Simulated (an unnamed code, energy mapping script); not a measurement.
# MnF2: exchange couplings from total energies, part 2 of 3

Wanted: the magnetic order of MnF2, its couplings and an estimate of its ordering temperature, by PBEsol+U (4 eV).

PBEsol with U = 4 eV on Mn d, ortho-atomic projectors; plane waves, U on orthogonalised atomic orbitals unless named otherwise, collinear spin, no spin–orbit coupling.

So far. Step 4 (Uncompensated +++− start in cell A (12 atoms)): The run ends ferrimagnetic, 9.08 meV a magnetic atom below the parallel order of its cell. Step 5 (Parallel start in cell B (6 atoms)): The run ends ferromagnetic. For each magnetic atom its energy differs from the parallel run of the first cell by 0.11 meV, an error that one common reference would have brought in.

### Step 6. Order 5: compensated +−, cell B of 6 atoms

This order reverses 0 of the 2 neighbours at 3.31 Å, 8 of the 8 neighbours at 3.82 Å and 0 of the 4 neighbours at 4.87 Å, counted for an average magnetic atom.

Input file input.yaml:

```yaml
crystal:
  lattice:
    - [0.0, 0.0, 3.3107]
    - [4.8738, 0.0, 0.0]
    - [0.0, 4.8738, 0.0]
  atoms:
    - { symbol: Mn, position: [0.0, 0.0, 0.0], spin: 4.5 }
    - { symbol: Mn, position: [0.5, 0.5, 0.5], spin: -4.5 }
    - { symbol: F, position: [0.0, 0.3053, 0.3053] }
    - { symbol: F, position: [0.5, 0.1947, 0.8053] }
    - { symbol: F, position: [0.0, 0.6947, 0.6947] }
    - { symbol: F, position: [0.5, 0.8053, 0.1947] }
magnetization:
  spin_polarized: true
kpoints:
  mp_grid: { grid: [8, 6, 6] }
hamiltonian:
  xc: pbesol
  hubbard:
    sites:
      - { species: Mn, l: d, u_eff: 4.0 }
      - { site: 0, l: d, u_eff: 4.0, starting_ns: [{ spin: up, occupation_matrix: mn1_major }, { spin: down, occupation_matrix: mn1_minor }] }
      - { site: 1, l: d, u_eff: 4.0, starting_ns: [{ spin: up, occupation_matrix: mn2_minor }, { spin: down, occupation_matrix: mn2_major }] }
    projectors: ortho-atomic
    occupation_matrices:
      mn1_major:
        matrix:
          - [0.998, 0.0, 0.0, 0.0, 0.001]
          - [0.0, 0.998, 0.001, 0.0, 0.0]
          - [0.0, 0.001, 0.998, 0.0, 0.0]
          - [0.0, 0.0, 0.0, 0.999, 0.0]
          - [0.001, 0.0, 0.0, 0.0, 0.996]
      mn1_minor:
        matrix:
          - [0.041, 0.0, 0.0, 0.0, -0.028]
          - [0.0, 0.049, -0.024, 0.0, 0.0]
          - [0.0, -0.024, 0.049, 0.0, 0.0]
          - [0.0, 0.0, 0.0, 0.023, 0.0]
          - [-0.028, 0.0, 0.0, 0.0, 0.056]
      mn2_major:
        matrix:
          - [0.998, 0.0, 0.0, 0.0, -0.001]
          - [0.0, 0.998, -0.001, 0.0, 0.0]
          - [0.0, -0.001, 0.998, 0.0, 0.0]
          - [0.0, 0.0, 0.0, 0.999, 0.0]
          - [-0.001, 0.0, 0.0, 0.0, 0.996]
      mn2_minor:
        matrix:
          - [0.041, 0.0, 0.0, 0.0, 0.028]
          - [0.0, 0.049, 0.024, 0.0, 0.0]
          - [0.0, 0.024, 0.049, 0.0, 0.0]
          - [0.0, 0.0, 0.0, 0.023, 0.0]
          - [0.028, 0.0, 0.0, 0.0, 0.056]
scf:
  occupations: { method: fermi_dirac, width: 0.05 }
output:
  eigenvalues: true
```

Started as:

```
$ dft run input.yaml --threads 8 --pin off --max-ram 61440MiB --backend cuda --events-out ev --progress --plain --runs-dir out
```

Numbers of over 12 decimals in the logs are rounded to 6 here.

The program printed:

```text
[...]
GPU FFT provider: cuFFT
GPU libraries: cuBLAS 13.8.1, cuFFT 12.4.0, cuSOLVER 12.3.2
[...]
Crystal: 6 atoms, lattice volume = 78.642 Å³
Basis set: ecut = 420 eV, 1519 PW (Γ)
Bands: 41, of which v1, the nominal top of the filled ones, is band 29 counted from 1 (28 counted from 0)
Symmetry: 8 space group operations
[...]
k-points: 65 of 288
[...]
k-point 0 ↑: bands = [... 25 lower, 3.1325, 3.5601, 4.7138, 5.1841, 8.6737, 10.7942, 11.3102, 11.3139, ... 8 higher]
  k-point 1 ↑: bands = [... 25 lower, 3.1579, 3.5903, 4.8071, 5.1935, 9.0002, 10.8073, 11.3015, 11.3060, ... 8 higher]
  k-point 2 ↑: bands = [... 25 lower, 3.1995, 3.6280, 4.9733, 5.2127, 9.8277, 10.8312, 11.2839, 11.2897, ... 8 higher]
  k-point 64 ↓: bands = [... 25 lower, 3.3116, 3.6376, 4.4070, 4.9778, 11.0793, 11.0848, 11.3321, 11.6180, ... 8 higher]
Occupation matrices written to <dir>
[key lines of the parts left out:]
SCF converged after 12 iterations
Magnetization: 0.0000 μB (29.0000 up, 29.0000 down)
Free energy (F): -10940.461353 eV
Fermi energy:    7.034056 eV
```

Wall time 2.5 s (1 × NVIDIA GB200 with 8 threads of Arm Neoverse V2, shared host); peak memory 1.2 GiB; 3.4 s of CPU time.

The run ends antiferromagnetic, 18.48 meV a magnetic atom below the parallel order of its cell.

### Step 7. Parallel start in cell C (12 atoms)

A new cell needs its own zero of energy.

input.yaml, as its differences from that of step 6:

```diff
@@ -2,12 +2,18 @@
   lattice:
-    - [0.0, 0.0, 3.3107]
-    - [4.8738, 0.0, 0.0]
-    - [0.0, 4.8738, 0.0]
+    - [0.0, -4.8738, -3.3107]
+    - [0.0, 4.8738, -3.3107]
+    - [4.8738, 0.0, 3.3107]
   atoms:
+    - { symbol: Mn, position: [0.5, 0.5, 0.0], spin: 4.5 }
     - { symbol: Mn, position: [0.0, 0.0, 0.0], spin: 4.5 }
-    - { symbol: Mn, position: [0.5, 0.5, 0.5], spin: -4.5 }
+    - { symbol: Mn, position: [0.25, 0.75, 0.5], spin: 4.5 }
+    - { symbol: Mn, position: [0.75, 0.25, 0.5], spin: 4.5 }
+    - { symbol: F, position: [0.5, 0.8053, 0.3053] }
     - { symbol: F, position: [0.0, 0.3053, 0.3053] }
-    - { symbol: F, position: [0.5, 0.1947, 0.8053] }
+    - { symbol: F, position: [0.9447, 0.75, 0.1947] }
+    - { symbol: F, position: [0.4447, 0.25, 0.1947] }
+    - { symbol: F, position: [0.5, 0.1947, 0.6947] }
     - { symbol: F, position: [0.0, 0.6947, 0.6947] }
-    - { symbol: F, position: [0.5, 0.8053, 0.1947] }
+    - { symbol: F, position: [0.5553, 0.75, 0.8053] }
+    - { symbol: F, position: [0.0553, 0.25, 0.8053] }
 magnetization:
@@ -15,3 +21,3 @@
 kpoints:
-  mp_grid: { grid: [8, 6, 6] }
+  mp_grid: { grid: [6, 6, 6] }
 hamiltonian:
@@ -22,3 +28,5 @@
       - { site: 0, l: d, u_eff: 4.0, starting_ns: [{ spin: up, occupation_matrix: mn1_major }, { spin: down, occupation_matrix: mn1_minor }] }
-      - { site: 1, l: d, u_eff: 4.0, starting_ns: [{ spin: up, occupation_matrix: mn2_minor }, { spin: down, occupation_matrix: mn2_major }] }
+      - { site: 1, l: d, u_eff: 4.0, starting_ns: [{ spin: up, occupation_matrix: mn1_major }, { spin: down, occupation_matrix: mn1_minor }] }
+      - { site: 2, l: d, u_eff: 4.0, starting_ns: [{ spin: up, occupation_matrix: mn2_major }, { spin: down, occupation_matrix: mn2_minor }] }
+      - { site: 3, l: d, u_eff: 4.0, starting_ns: [{ spin: up, occupation_matrix: mn2_major }, { spin: down, occupation_matrix: mn2_minor }] }
     projectors: ortho-atomic
```

The program printed:

```text
[...]
Crystal: 12 atoms, lattice volume = 157.284 Å³
Basis set: ecut = 420 eV, 3031 PW (Γ)
Bands: 81, of which v1, the nominal top of the filled ones, is band 58 counted from 1 (57 counted from 0)
Symmetry: 32 space group operations
[...]
k-points: 30 of 216
[...]
Starting moments: Σ|m| = 18 μB on 4 of 12 sites
[...]
electrons in the specified blocks: 20.8280 specified, 20.8241 found
[...]
--- Band table (eV; the first three rows and the last of 60) ---
  k-point 0 ↑: bands = [... 54 lower, 2.9214, 3.2683, 3.2683, 3.4725, 3.5965, 3.5965, 4.1500, 4.3439]
  k-point 1 ↑: bands = [... 54 lower, 3.0123, 3.0737, 3.0737, 3.7362, 3.7362, 3.7374, 4.0549, 4.0549]
  k-point 2 ↑: bands = [... 54 lower, 3.0512, 3.1227, 3.2925, 3.6922, 3.6922, 3.8803, 3.9072, 3.9072]
  k-point 29 ↓: bands = [... 54 lower, 11.1796, 11.1796, 11.1883, 11.1883, 11.3115, 11.3115, 11.4371]
Occupation matrices written to <dir>
[key lines of the parts left out:]
SCF converged after 13 iterations
```

It took 2 s on 1 × NVIDIA GB200 with 8 threads; peak memory 1.2 GiB.

The run ends ferromagnetic. For each magnetic atom its energy differs from the parallel run of the first cell by 0.07 meV, an error that one common reference would have brought in.

### Step 8. Run 7 (compensated +−+−; cell C, 12 atoms)

This order reverses 2 of the 2 neighbours at 3.31 Å, 4 of the 8 neighbours at 3.82 Å and 4 of the 4 neighbours at 4.87 Å, counted for an average magnetic atom.

input.yaml, as its differences from that of step 7:

```diff
@@ -7,5 +7,5 @@
     - { symbol: Mn, position: [0.5, 0.5, 0.0], spin: 4.5 }
-    - { symbol: Mn, position: [0.0, 0.0, 0.0], spin: 4.5 }
+    - { symbol: Mn, position: [0.0, 0.0, 0.0], spin: -4.5 }
     - { symbol: Mn, position: [0.25, 0.75, 0.5], spin: 4.5 }
-    - { symbol: Mn, position: [0.75, 0.25, 0.5], spin: 4.5 }
+    - { symbol: Mn, position: [0.75, 0.25, 0.5], spin: -4.5 }
     - { symbol: F, position: [0.5, 0.8053, 0.3053] }
@@ -28,5 +28,5 @@
       - { site: 0, l: d, u_eff: 4.0, starting_ns: [{ spin: up, occupation_matrix: mn1_major }, { spin: down, occupation_matrix: mn1_minor }] }
-      - { site: 1, l: d, u_eff: 4.0, starting_ns: [{ spin: up, occupation_matrix: mn1_major }, { spin: down, occupation_matrix: mn1_minor }] }
+      - { site: 1, l: d, u_eff: 4.0, starting_ns: [{ spin: up, occupation_matrix: mn1_minor }, { spin: down, occupation_matrix: mn1_major }] }
       - { site: 2, l: d, u_eff: 4.0, starting_ns: [{ spin: up, occupation_matrix: mn2_major }, { spin: down, occupation_matrix: mn2_minor }] }
-      - { site: 3, l: d, u_eff: 4.0, starting_ns: [{ spin: up, occupation_matrix: mn2_major }, { spin: down, occupation_matrix: mn2_minor }] }
+      - { site: 3, l: d, u_eff: 4.0, starting_ns: [{ spin: up, occupation_matrix: mn2_minor }, { spin: down, occupation_matrix: mn2_major }] }
     projectors: ortho-atomic
```

The program printed:

```text
[...]
Crystal: 12 atoms, lattice volume = 157.284 Å³
Basis set: ecut = 420 eV, 3031 PW (Γ)
Bands: 81, of which v1, the nominal top of the filled ones, is band 58 counted from 1 (57 counted from 0)
Symmetry: 8 space group operations
[...]
k-points: 30 of 216 (time reversal used)
[...]
Starting moments: Σ|m| = 18 μB on 4 of 12 sites
[...]
electrons in the specified blocks: 20.8280 specified, 20.8413 found
[...]
--- Band table (eV; the first three rows and the last of 60) ---
  k-point 0 ↑: bands = [... 54 lower, 4.3091, 4.8726, 4.8726, 5.3397, 8.6445, 10.9484, 11.1045, 11.1504]
  k-point 1 ↑: bands = [... 54 lower, 4.3291, 4.7776, 4.9522, 5.3855, 8.9706, 10.9579, 11.0754, 11.1408]
  k-point 2 ↑: bands = [... 54 lower, 4.3826, 4.6066, 5.1358, 5.4055, 9.8020, 10.9769, 11.0458, 11.1162]
  k-point 29 ↓: bands = [... 54 lower, 4.4982, 4.4982, 4.8885, 4.8885, 11.0365, 11.0365, 11.1638, 11.1638]
Occupation matrices written to <dir>
[key lines of the parts left out:]
SCF converged after 12 iterations
```

The job ended after 1.9 s (1 × NVIDIA GB200 with 8 threads; peak memory 1.2 GiB; 2.9 s of CPU time).

The run ends antiferromagnetic, 8.71 meV a magnetic atom below the parallel order of its cell.

### Step 9. Order 8: uncompensated +++−, cell C of 12 atoms

This order reverses 1 of the 2 neighbours at 3.31 Å, 4 of the 8 neighbours at 3.82 Å and 2 of the 4 neighbours at 4.87 Å, counted for an average magnetic atom.

input.yaml, as its differences from that of step 8:

```diff
@@ -7,3 +7,3 @@
     - { symbol: Mn, position: [0.5, 0.5, 0.0], spin: 4.5 }
-    - { symbol: Mn, position: [0.0, 0.0, 0.0], spin: -4.5 }
+    - { symbol: Mn, position: [0.0, 0.0, 0.0], spin: 4.5 }
     - { symbol: Mn, position: [0.25, 0.75, 0.5], spin: 4.5 }
@@ -28,3 +28,3 @@
       - { site: 0, l: d, u_eff: 4.0, starting_ns: [{ spin: up, occupation_matrix: mn1_major }, { spin: down, occupation_matrix: mn1_minor }] }
-      - { site: 1, l: d, u_eff: 4.0, starting_ns: [{ spin: up, occupation_matrix: mn1_minor }, { spin: down, occupation_matrix: mn1_major }] }
+      - { site: 1, l: d, u_eff: 4.0, starting_ns: [{ spin: up, occupation_matrix: mn1_major }, { spin: down, occupation_matrix: mn1_minor }] }
       - { site: 2, l: d, u_eff: 4.0, starting_ns: [{ spin: up, occupation_matrix: mn2_major }, { spin: down, occupation_matrix: mn2_minor }] }
```

The program printed:

```text
[...]
Crystal: 12 atoms, lattice volume = 157.284 Å³
Basis set: ecut = 420 eV, 3031 PW (Γ)
Bands: 81, of which v1, the nominal top of the filled ones, is band 58 counted from 1 (57 counted from 0)
Symmetry: 8 space group operations
[...]
k-points: 46 of 216
[...]
Starting moments: Σ|m| = 18 μB on 4 of 12 sites
[...]
electrons in the specified blocks: 20.8280 specified, 20.8403 found
[...]
--- Band table (eV; the first three rows and the last of 92) ---
  k-point 0 ↑: bands = [... 54 lower, 3.2905, 3.6171, 3.9132, 3.9932, 4.3759, 4.9005, 4.9475, 5.2684]
  k-point 1 ↑: bands = [... 54 lower, 3.4926, 3.6088, 3.9150, 3.9800, 4.4871, 4.6227, 5.2193, 5.2625]
  k-point 2 ↑: bands = [... 54 lower, 3.6166, 3.6692, 3.9131, 3.9191, 4.3924, 4.7868, 5.2209, 5.4537]
  k-point 45 ↓: bands = [... 54 lower, 10.9999, 11.0905, 11.1034, 11.1434, 11.1736, 11.1888, 11.1949]
Occupation matrices written to <dir>
[key lines of the parts left out:]
SCF converged after 13 iterations
```

It took 3.2 s on 1 × NVIDIA GB200 with 8 threads; peak memory 1.2 GiB; 8.7 s of CPU time.

The run ends ferrimagnetic, 8.96 meV a magnetic atom below the parallel order of its cell.

### Step 10. Parallel start in cell D (12 atoms)

A new cell needs its own zero of energy.

This run holds the same structure in another cell (a 5.892 → 3.311 Å, b 5.892 → 4.874 Å, c 5.892 → 9.748 Å, α 108.4 → 90.0°, β 108.4 → 90.0°, γ 111.6 → 90.0°).

Input file input.yaml:

```yaml
crystal:
  lattice:
    - [0.0, 0.0, 3.3107]
    - [4.8738, 0.0, 0.0]
    - [0.0, 9.7476, 0.0]
  atoms:
    - { symbol: Mn, position: [0.0, 0.0, 0.0], spin: 4.5 }
    - { symbol: Mn, position: [0.0, 0.0, 0.5], spin: 4.5 }
    - { symbol: Mn, position: [0.5, 0.5, 0.25], spin: 4.5 }
    - { symbol: Mn, position: [0.5, 0.5, 0.75], spin: 4.5 }
    - { symbol: F, position: [0.0, 0.3053, 0.15265] }
    - { symbol: F, position: [0.0, 0.3053, 0.65265] }
    - { symbol: F, position: [0.5, 0.1947, 0.40265] }
    - { symbol: F, position: [0.5, 0.1947, 0.90265] }
    - { symbol: F, position: [0.0, 0.6947, 0.34735] }
    - { symbol: F, position: [0.0, 0.6947, 0.84735] }
    - { symbol: F, position: [0.5, 0.8053, 0.09735] }
    - { symbol: F, position: [0.5, 0.8053, 0.59735] }
magnetization:
  spin_polarized: true
kpoints:
  mp_grid: { grid: [8, 6, 3] }
hamiltonian:
  xc: pbesol
  hubbard:
    sites:
      - { species: Mn, l: d, u_eff: 4.0 }
      - { site: 0, l: d, u_eff: 4.0, starting_ns: [{ spin: up, occupation_matrix: mn1_major }, { spin: down, occupation_matrix: mn1_minor }] }
      - { site: 1, l: d, u_eff: 4.0, starting_ns: [{ spin: up, occupation_matrix: mn1_major }, { spin: down, occupation_matrix: mn1_minor }] }
      - { site: 2, l: d, u_eff: 4.0, starting_ns: [{ spin: up, occupation_matrix: mn2_major }, { spin: down, occupation_matrix: mn2_minor }] }
      - { site: 3, l: d, u_eff: 4.0, starting_ns: [{ spin: up, occupation_matrix: mn2_major }, { spin: down, occupation_matrix: mn2_minor }] }
    projectors: ortho-atomic
    occupation_matrices:
      mn1_major:
        matrix:
          - [0.998, 0.0, 0.0, 0.0, 0.001]
          - [0.0, 0.998, 0.001, 0.0, 0.0]
          - [0.0, 0.001, 0.998, 0.0, 0.0]
          - [0.0, 0.0, 0.0, 0.999, 0.0]
          - [0.001, 0.0, 0.0, 0.0, 0.996]
      mn1_minor:
        matrix:
          - [0.041, 0.0, 0.0, 0.0, -0.028]
          - [0.0, 0.049, -0.024, 0.0, 0.0]
          - [0.0, -0.024, 0.049, 0.0, 0.0]
          - [0.0, 0.0, 0.0, 0.023, 0.0]
          - [-0.028, 0.0, 0.0, 0.0, 0.056]
      mn2_major:
        matrix:
          - [0.998, 0.0, 0.0, 0.0, -0.001]
          - [0.0, 0.998, -0.001, 0.0, 0.0]
          - [0.0, -0.001, 0.998, 0.0, 0.0]
          - [0.0, 0.0, 0.0, 0.999, 0.0]
          - [-0.001, 0.0, 0.0, 0.0, 0.996]
      mn2_minor:
        matrix:
          - [0.041, 0.0, 0.0, 0.0, 0.028]
          - [0.0, 0.049, 0.024, 0.0, 0.0]
          - [0.0, 0.024, 0.049, 0.0, 0.0]
          - [0.0, 0.0, 0.0, 0.023, 0.0]
          - [0.028, 0.0, 0.0, 0.0, 0.056]
scf:
  occupations: { method: fermi_dirac, width: 0.05 }
output:
  eigenvalues: true
```

The program printed:

```text
[...]
Crystal: 12 atoms, lattice volume = 157.284 Å³
Basis set: ecut = 420 eV, 3075 PW (Γ)
Bands: 81, of which v1, the nominal top of the filled ones, is band 58 counted from 1 (57 counted from 0)
Symmetry: 16 space group operations
[...]
k-points: 40 of 144
[...]
Starting moments: Σ|m| = 18 μB on 4 of 12 sites
[...]
electrons in the specified blocks: 20.8280 specified, 20.8240 found
[...]
--- Band table (eV; the first three rows and the last of 80) ---
  k-point 0 ↑: bands = [... 54 lower, 2.9966, 3.1588, 3.1588, 3.4725, 3.6044, 3.6044, 4.1500, 4.9892]
  k-point 1 ↑: bands = [... 54 lower, 3.0238, 3.0512, 3.1226, 3.2925, 3.7375, 3.8803, 4.0834, 4.3584]
  k-point 2 ↑: bands = [... 54 lower, 3.0123, 3.0690, 3.0690, 3.6714, 3.6714, 3.7375, 4.0834, 4.8633]
  k-point 39 ↓: bands = [... 54 lower, 11.1847, 11.1847, 11.3656, 11.3656, 11.4174, 11.4174, 11.5054]
Occupation matrices written to <dir>
[key lines of the parts left out:]
SCF converged after 12 iterations
```

The job ended after 2.3 s (1 × NVIDIA GB200 with 8 threads; peak memory 1.2 GiB).

The run ends ferromagnetic. For each magnetic atom its energy differs from the parallel run of the first cell by 0.11 meV, an error that one common reference would have brought in.

[end of part 2 of 3]

[Logs and program files are shortened in this print: banners, set-up blocks, solver, clock and traceback lines can be left out without a mark of their own.]

[Logs are printed without paths, hosts, clocks, repeated set-up lines and the standing remarks that a program may print on its own settings, such as how far it seeks lower states.]

[Hosts, paths, dates, database ids (printed as entryN), source tags and the programs' standing remarks are cut or masked in the printed files.]

[Where a cell is said to come from a database of computed structures, the database is the Materials Project.]
